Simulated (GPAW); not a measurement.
# Near-edge structure at the O K edge of Al2O3 (Corundum, R-3c)

Aim: the dependence of the O K near-edge features of Al2O3 (Corundum, R-3c) on volume.

Main program and level: GPAW 26.7.0; X-ray absorption from dipole matrix elements to empty bands, plane-wave PAW revPBE.

**1. Set-up**

The structure is trigonal, space group R-3c (No. 167). The conventional cell has a = 4.760 Å, b = 4.760 Å, c = 12.996 Å, α = 90.00°, β = 90.00°, γ = 120.00°. Nearest to Al lie 6 O at 1.85 to 1.97 Å. Nearest to O lie 4 Al at 1.85 to 1.97 Å. Farther neighbours and most contacts between anions are not listed.

Coordinates:

```cif
data_structure
_symmetry_space_group_name_H-M 'R-3c:H'
_symmetry_Int_Tables_number 167
_cell_length_a 4.7605
_cell_length_b 4.7605
_cell_length_c 12.9956
_cell_angle_alpha 90.000
_cell_angle_beta 90.000
_cell_angle_gamma 120.000
_cell_volume 255.05
loop_
_atom_site_label
_atom_site_type_symbol
_atom_site_symmetry_multiplicity
_atom_site_Wyckoff_symbol
_atom_site_fract_x
_atom_site_fract_y
_atom_site_fract_z
_atom_site_occupancy
Al1 Al 12 c 0.66667 0.33333 0.18549 1
O1 O 18 e 0.97335 0.64001 0.08333 1
```

**2. The field without a hole**

The ground state comes first: it tells whether the system has a gap, which decides how the excited electron is treated.

scf.py

```python
import numpy as np
from ase import Atoms
from ase.parallel import parprint, paropen
from gpaw import GPAW, PW, FermiDirac, Mixer, MixerDif, setup_paths
from gpaw.test import gen
setup_paths.insert(0, '.')
gen('O', name='nch1s', xcname='revPBE', corehole=(1, 0, 0), write_xml=True)
from gpaw.mpi import world
world.barrier()

atoms = Atoms('Al4O6',
    cell=[[2.38025, 1.37423798, 4.33186667],
     [-2.38025, 1.37423798, 4.33186667],
     [0, -2.74847596, 4.33186667]],
    scaled_positions=[[0.85216, 0.85216, 0.85216],
     [0.64784, 0.64784, 0.64784],
     [0.14784, 0.14784, 0.14784],
     [0.35216, 0.35216, 0.35216],
     [0.05668, 0.75, 0.44332],
     [0.75, 0.44332, 0.05668],
     [0.44332, 0.05668, 0.75],
     [0.94332, 0.25, 0.55668],
     [0.25, 0.55668, 0.94332],
     [0.55668, 0.94332, 0.25]],
    pbc=True)
atoms.calc = calc = GPAW(legacy_gpaw=True, mode=PW(500, force_complex_dtype=True), xc='revPBE', setups={4: 'nch1s'},
    kpts={'size': (6, 6, 6), 'gamma': True}, occupations=FermiDirac(0.05),
    charge=0, mixer=Mixer(0.1, 5, 50), maxiter=150,
    convergence={'density': 0.0001, 'eigenstates': 1e-6}, txt='scf.txt')
energy = atoms.get_potential_energy() + calc.get_reference_energy()
ef = calc.get_fermi_level()
out = dict(energy=energy, fermi=ef, forces=atoms.get_forces().tolist())
parprint(f'all-electron energy {energy:.4f} eV, Fermi level {ef:.4f} eV')
ev = np.array([[calc.get_eigenvalues(k, s) for k in range(len(calc.get_ibz_k_points()))] for s in range(calc.get_number_of_spins())])
out['homo'], out['lumo'], out['counts'] = ev[ev < ef].max(), ev[ev > ef].min(), sorted(set((ev < ef).sum((0, 2)).tolist()))
out['filled'] = (ev[:, 0] < ef).sum(1).tolist()
import json
with paropen('out.json', 'w') as f:
    json.dump(out, f)
```

On the command line:

```bash
$ OMP_NUM_THREADS=1 mpirun -n 4 gpaw python scf.py
```

Numbers of over 12 decimals in the logs are rounded to 6 here.

What it wrote:

```text
Input parameters:
  convergence: {density: 0.0001,
                eigenstates: 1e-06}
  kpts: {gamma: True,
         size: (6, 6, 6)}
  maxiter: 150
  mixer: {backend: pulay,
          beta: 0.1,
          method: separate,
          nmaxold: 5,
          weight: 50}
  mode: {ecut: 500.0,
         force_complex_dtype: True,
         name: pw}
  occupations: {fixmagmom: False,
                name: fermi-dirac,
                width: 0.05}
  setups: {4: nch1s}
  xc: revPBE

Initialize ...

[... PAW data sets ...]

Reference energy: -38677.800719  # eV

Spin-paired calculation

[... convergence settings ...]
Symmetries present (total): 1
  [... symmetry matrices ...]

216 k-points: 6 x 6 x 6 Monkhorst-Pack grid + [1/12,1/12,1/12]
112 k-points in the irreducible part of the Brillouin zone
       k-points in crystal coordinates                weights
   0:     0.00000000    0.00000000    0.00000000          1/216
   1:     0.00000000    0.00000000    0.16666667          2/216
   2:     0.00000000    0.00000000    0.33333333          2/216
   3:     0.00000000    0.00000000    0.50000000          1/216
   4:     0.00000000    0.16666667   -0.33333333          2/216
   5:     0.00000000    0.16666667   -0.16666667          2/216
   6:     0.00000000    0.16666667    0.00000000          2/216
   7:     0.00000000    0.16666667    0.16666667          2/216
   8:     0.00000000    0.16666667    0.33333333          2/216
   9:     0.00000000    0.16666667    0.50000000          2/216
          ...
 111:     0.50000000    0.50000000    0.50000000          1/216

Wave functions: Plane wave expansion
  Cutoff energy: 500.000 eV
  Number of coefficients (min, max): 2140, 2175
  Pulay-stress correction: 0.000000 eV/Ang^3 (de/decut=0.000000)
  Using FFTW library
  Wavefunction extrapolation:
    Improved wavefunction reuse through dual PAW basis

Occupation numbers: Fermi-Dirac:
  width: 0.0500  # eV

Eigensolver
   Davidson(niter=2)

Densities:
  Coarse grid: 27*27*27 grid
  Fine grid: 54*54*54 grid
  Total Charge: 0.000000

Density mixing:
  Method: separate
  Backend: pulay
  Linear mixing parameter: 0.1
  old densities: 5
  Width of damping distribution: 1.1
  Damping of long wavelength oscillations: 50

[... Hamiltonian set-up ...]
Number of atoms: 10
Number of atomic orbitals: 40
Number of bands in calculation: 33
Number of valence electrons: 48
Bands to converge: occupied

... initialized

Initializing position-dependent things.

Density initialized from atomic densities
Creating initial wave functions:
  33 bands from LCAO basis set

            Al

           OAl
                O
         O     O
        O
            AO

            Al

Atomic positions and initial magnetic moments

Positions:
   0 Al     0.000000    0.000000   11.074331    ( 0.0000,  0.0000,  0.0000)
   1 Al    -0.000000   -0.000000    8.419070    ( 0.0000,  0.0000,  0.0000)
   2 Al    -0.000000   -0.000000    1.921270    ( 0.0000,  0.0000,  0.0000)
   3 Al    -0.000000   -0.000000    4.576530    ( 0.0000,  0.0000,  0.0000)
   4 O     -1.650275   -0.109884    5.414833    ( 0.0000,  0.0000,  0.0000)
   5 O      0.729975    1.484122    5.414833    ( 0.0000,  0.0000,  0.0000)
   6 O      0.920300   -1.374238    5.414833    ( 0.0000,  0.0000,  0.0000)
   7 O      1.650275    0.109884    7.580767    ( 0.0000,  0.0000,  0.0000)
   8 O     -0.729975   -1.484122    7.580767    ( 0.0000,  0.0000,  0.0000)
   9 O     -0.920300    1.374238    7.580767    ( 0.0000,  0.0000,  0.0000)

Unit cell:
           periodic     x           y           z      points  spacing
  1. axis:    yes    2.380250    1.374238    4.331867    27     0.1455
  2. axis:    yes   -2.380250    1.374238    4.331867    27     0.1455
  3. axis:    yes    0.000000   -2.748476    4.331867    27     0.1455

  Lengths:   5.130223   5.130223   5.130223
  Angles:   55.286671  55.286671  55.286671

Effective grid spacing dv^(1/3) = 0.1629

iter:   1   -75.644427
iter:   2   -72.647879   -1.48  -0.76
iter:   3   -69.326762   -1.03  -0.86
iter:   4   -69.853702   -1.55  -1.22
iter:   5   -69.613387   -1.83  -1.54
iter:   6   -69.610884   -4.15  -2.51
iter:   7   -69.610561c  -4.02  -2.68
iter:   8   -69.613404c  -3.79  -2.94
iter:   9   -69.612583c  -5.72  -2.57
iter:  10   -69.610341c  -4.24  -2.62
iter:  11   -69.610276c  -5.06  -3.31
iter:  12   -69.610268c  -6.73c -3.86
iter:  13   -69.610269c  -7.49c -4.25c

Converged after 13 iterations.

Dipole moment: (-0.000000, -0.000000, 0.000000) |e|*Ang

Energy contributions relative to reference atoms: (reference = -38677.800719)

Kinetic:        +75.901838
Potential:      -62.306547
External:        +0.000000
XC:             -83.378044
Entropy (-ST):   -0.000000
Local:           +0.172485
SIC:             +0.000000
--------------------------
Free energy:    -69.610269
Extrapolated:   -69.610269

Showing only first 2 kpts
 Kpt  Band  Eigenvalues  Occupancy
  0    22      6.34131    2.00000
  0    23      6.38716    2.00000
  0    24     12.64402    0.00000
  0    25     15.58751    0.00000

  1    22      6.29786    2.00000
  1    23      6.34233    2.00000
  1    24     13.27743    0.00000
  1    25     16.10064    0.00000

Fermi level: 7.85242

Gap: 6.257 eV
Transition (v -> c):
  (s=0, k=0, n=23, [0.00, 0.00, 0.00]) -> (s=0, k=0, n=24, [0.00, 0.00, 0.00])
No difference between direct/indirect transitions

Forces in eV/Ang:
  0 Al    0.00010   -0.00004   -0.06907
  1 Al    0.00011    0.00005    0.06906
  2 Al   -0.00010    0.00004    0.06907
  3 Al   -0.00011   -0.00005   -0.06906
  4 O    -0.02986   -0.05231   -0.00004
  5 O    -0.03006    0.05221    0.00005
  6 O     0.06052    0.00010    0.00001
  7 O     0.02985    0.05230    0.00004
  8 O     0.03006   -0.05220   -0.00005
  9 O    -0.06051   -0.00010   -0.00001
Scalar-relativistic atomic revPBE calculation for O (Oxygen, Z=8)
Core hole in 1s state (1s occupation: 2.0)
300 radial gridpoints.
|------------------------------------------------|
|------------------------------------------------|
[... the atom generator's iteration count ...]

Energy contributions:
-------------------------
Kinetic:      +74.948550
XC:            -8.337853
Potential:   -141.669605
-------------------------
Total:        -75.058908

state      eigenvalue         ekin         rmax
-----------------------------------------------
1s^2.0 :   -18.924438    29.190860        0.129
2s^2.0 :    -0.881898     3.219331        0.871
2p^4.0 :    -0.329595     2.532042        0.821
-----------------------------------------------
(units: Bohr and Hartree)

Generating PAW setup
Kinetic energy of the core from tauc = 58.428538
Cutoffs:
rc(s)=1.300
rc(p)=1.130
rc(d)=1.170
rc(vbar)=1.300
rc(comp)=1.260
rc(nct)=1.300

Kinetic energy of the core states: 58.381721
Charge: 0.0
Core electrons: 2.0
Valence electrons: 6.0
Pseudo-core charge: 0.000732
Shape function alpha=6.299
Pseudo-electron charge 5.684612
state    eigenvalue         norm
--------------------------------
2s(2) :    -0.881898     1.082464
*s    :     0.118102
2p(4) :    -0.329595     0.879738
*p    :     0.670405
*d    :     0.000000
--------------------------------

Diagonalizing with gridspacing h=0.050

state   all-electron     PAW
-------------------------------
2s:      -0.881898    -0.883008
2p:      -0.329595    -0.333354
*d:                    0.048653
*f:                    0.076486
-------------------------------
all-electron energy -38747.4110 eV, Fermi level 7.8524 eV
```

Elapsed: 2.8 min, on 4 MPI ranks of Intel Xeon at 2.50GHz (Skylake/Cascade Lake), shared host; peak memory 0.27 GiB.

The mesh shows a gap of 6.26 eV, so the hole is first treated in a charged cell, without the excited electron.

**3. Cell without a hole, the energy reference**

The photon energy needs a difference of total energies, so the cell and mesh of the coming hole run are first run without a hole.

This run holds the same structure in another cell (a 5.130 → 4.760 Å, b 5.130 → 4.760 Å, α 55.3 → 117.6°, β 55.3 → 90.0°, γ 55.3 → 60.0°).

Edit scf.py of step 2 so:

```diff
@@ -11,18 +11,18 @@
 atoms = Atoms('Al4O6',
-    cell=[[2.38025, 1.37423798, 4.33186667],
-     [-2.38025, 1.37423798, 4.33186667],
-     [0, -2.74847596, 4.33186667]],
-    scaled_positions=[[0.85216, 0.85216, 0.85216],
-     [0.64784, 0.64784, 0.64784],
-     [0.14784, 0.14784, 0.14784],
-     [0.35216, 0.35216, 0.35216],
-     [0.05668, 0.75, 0.44332],
-     [0.75, 0.44332, 0.05668],
-     [0.44332, 0.05668, 0.75],
-     [0.94332, 0.25, 0.55668],
-     [0.25, 0.55668, 0.94332],
-     [0.55668, 0.94332, 0.25]],
+    cell=[[-2.38025, 4.12271393, 0],
+     [2.38025, 4.12271393, 0],
+     [-2.38025, -1.37423798, -4.33186667]],
+    scaled_positions=[[0.85216, 0.29568, 0.44352],
+     [0.64784, 0.70432, 0.05648],
+     [0.14784, 0.70432, 0.55648],
+     [0.35216, 0.29568, 0.94352],
+     [0.75, 0.80668, 0.75],
+     [0.44332, 0.5, 0.75],
+     [0.05668, 0.19332, 0.75],
+     [0.25, 0.19332, 0.25],
+     [0.55668, 0.5, 0.25],
+     [0.94332, 0.80668, 0.25]],
     pbc=True)
 atoms.calc = calc = GPAW(legacy_gpaw=True, mode=PW(500, force_complex_dtype=True), xc='revPBE', setups={4: 'nch1s'},
-    kpts={'size': (6, 6, 6), 'gamma': True}, occupations=FermiDirac(0.05),
+    kpts={'size': (5, 5, 5), 'gamma': True}, occupations=FermiDirac(0.02),
     charge=0, mixer=Mixer(0.1, 5, 50), maxiter=150,
```

What it wrote:

```text
Input parameters:
  convergence: {density: 0.0001,
                eigenstates: 1e-06}
  kpts: {gamma: True,
         size: (5, 5, 5)}
  maxiter: 150
  mixer: {backend: pulay,
          beta: 0.1,
          method: separate,
          nmaxold: 5,
          weight: 50}
  mode: {ecut: 500.0,
         force_complex_dtype: True,
         name: pw}
  occupations: {fixmagmom: False,
                name: fermi-dirac,
[...]
--------------------------------
2s(2) :    -0.881898     1.082464
*s    :     0.118102
2p(4) :    -0.329595     0.879738
*p    :     0.670405
*d    :     0.000000
--------------------------------

Diagonalizing with gridspacing h=0.050

state   all-electron     PAW
-------------------------------
2s:      -0.881898    -0.883008
2p:      -0.329595    -0.333354
*d:                    0.048653
*f:                    0.076486
-------------------------------
all-electron energy -38747.4135 eV, Fermi level 7.6526 eV
[key lines of the parts left out:]
Converged after 13 iterations.
Dipole moment: (0.000000, 0.000000, -0.000000) |e|*Ang
Free energy:    -69.612760
Fermi level: 7.65264
```

Wall time 73 s (4 MPI ranks); peak memory 0.24 GiB; 4.3 min of CPU time.

Reference energy: -38747.414 eV with the cores included.

(Continued in part 2 of 3.)

[Banner, clock and machine lines of the logs are left out without a mark of their own.]

[Logs are printed without paths, hosts, clocks, repeated set-up lines and the standing remarks that a program may print on its own settings, such as how far it seeks lower states.]

[Hosts, paths, dates, database ids (printed as entryN), source tags and the programs' standing remarks are cut or masked in the printed files.]

[Lists of maxima count a maximum above −3 eV only where it reaches 4 % of the highest in the window and stands out from its surroundings by 2 % of it (1.5 % where it reaches 55 %); shoulders and weaker maxima are passed over, and of the rest the first, up to two pre-edge ones and the few strongest are named.]
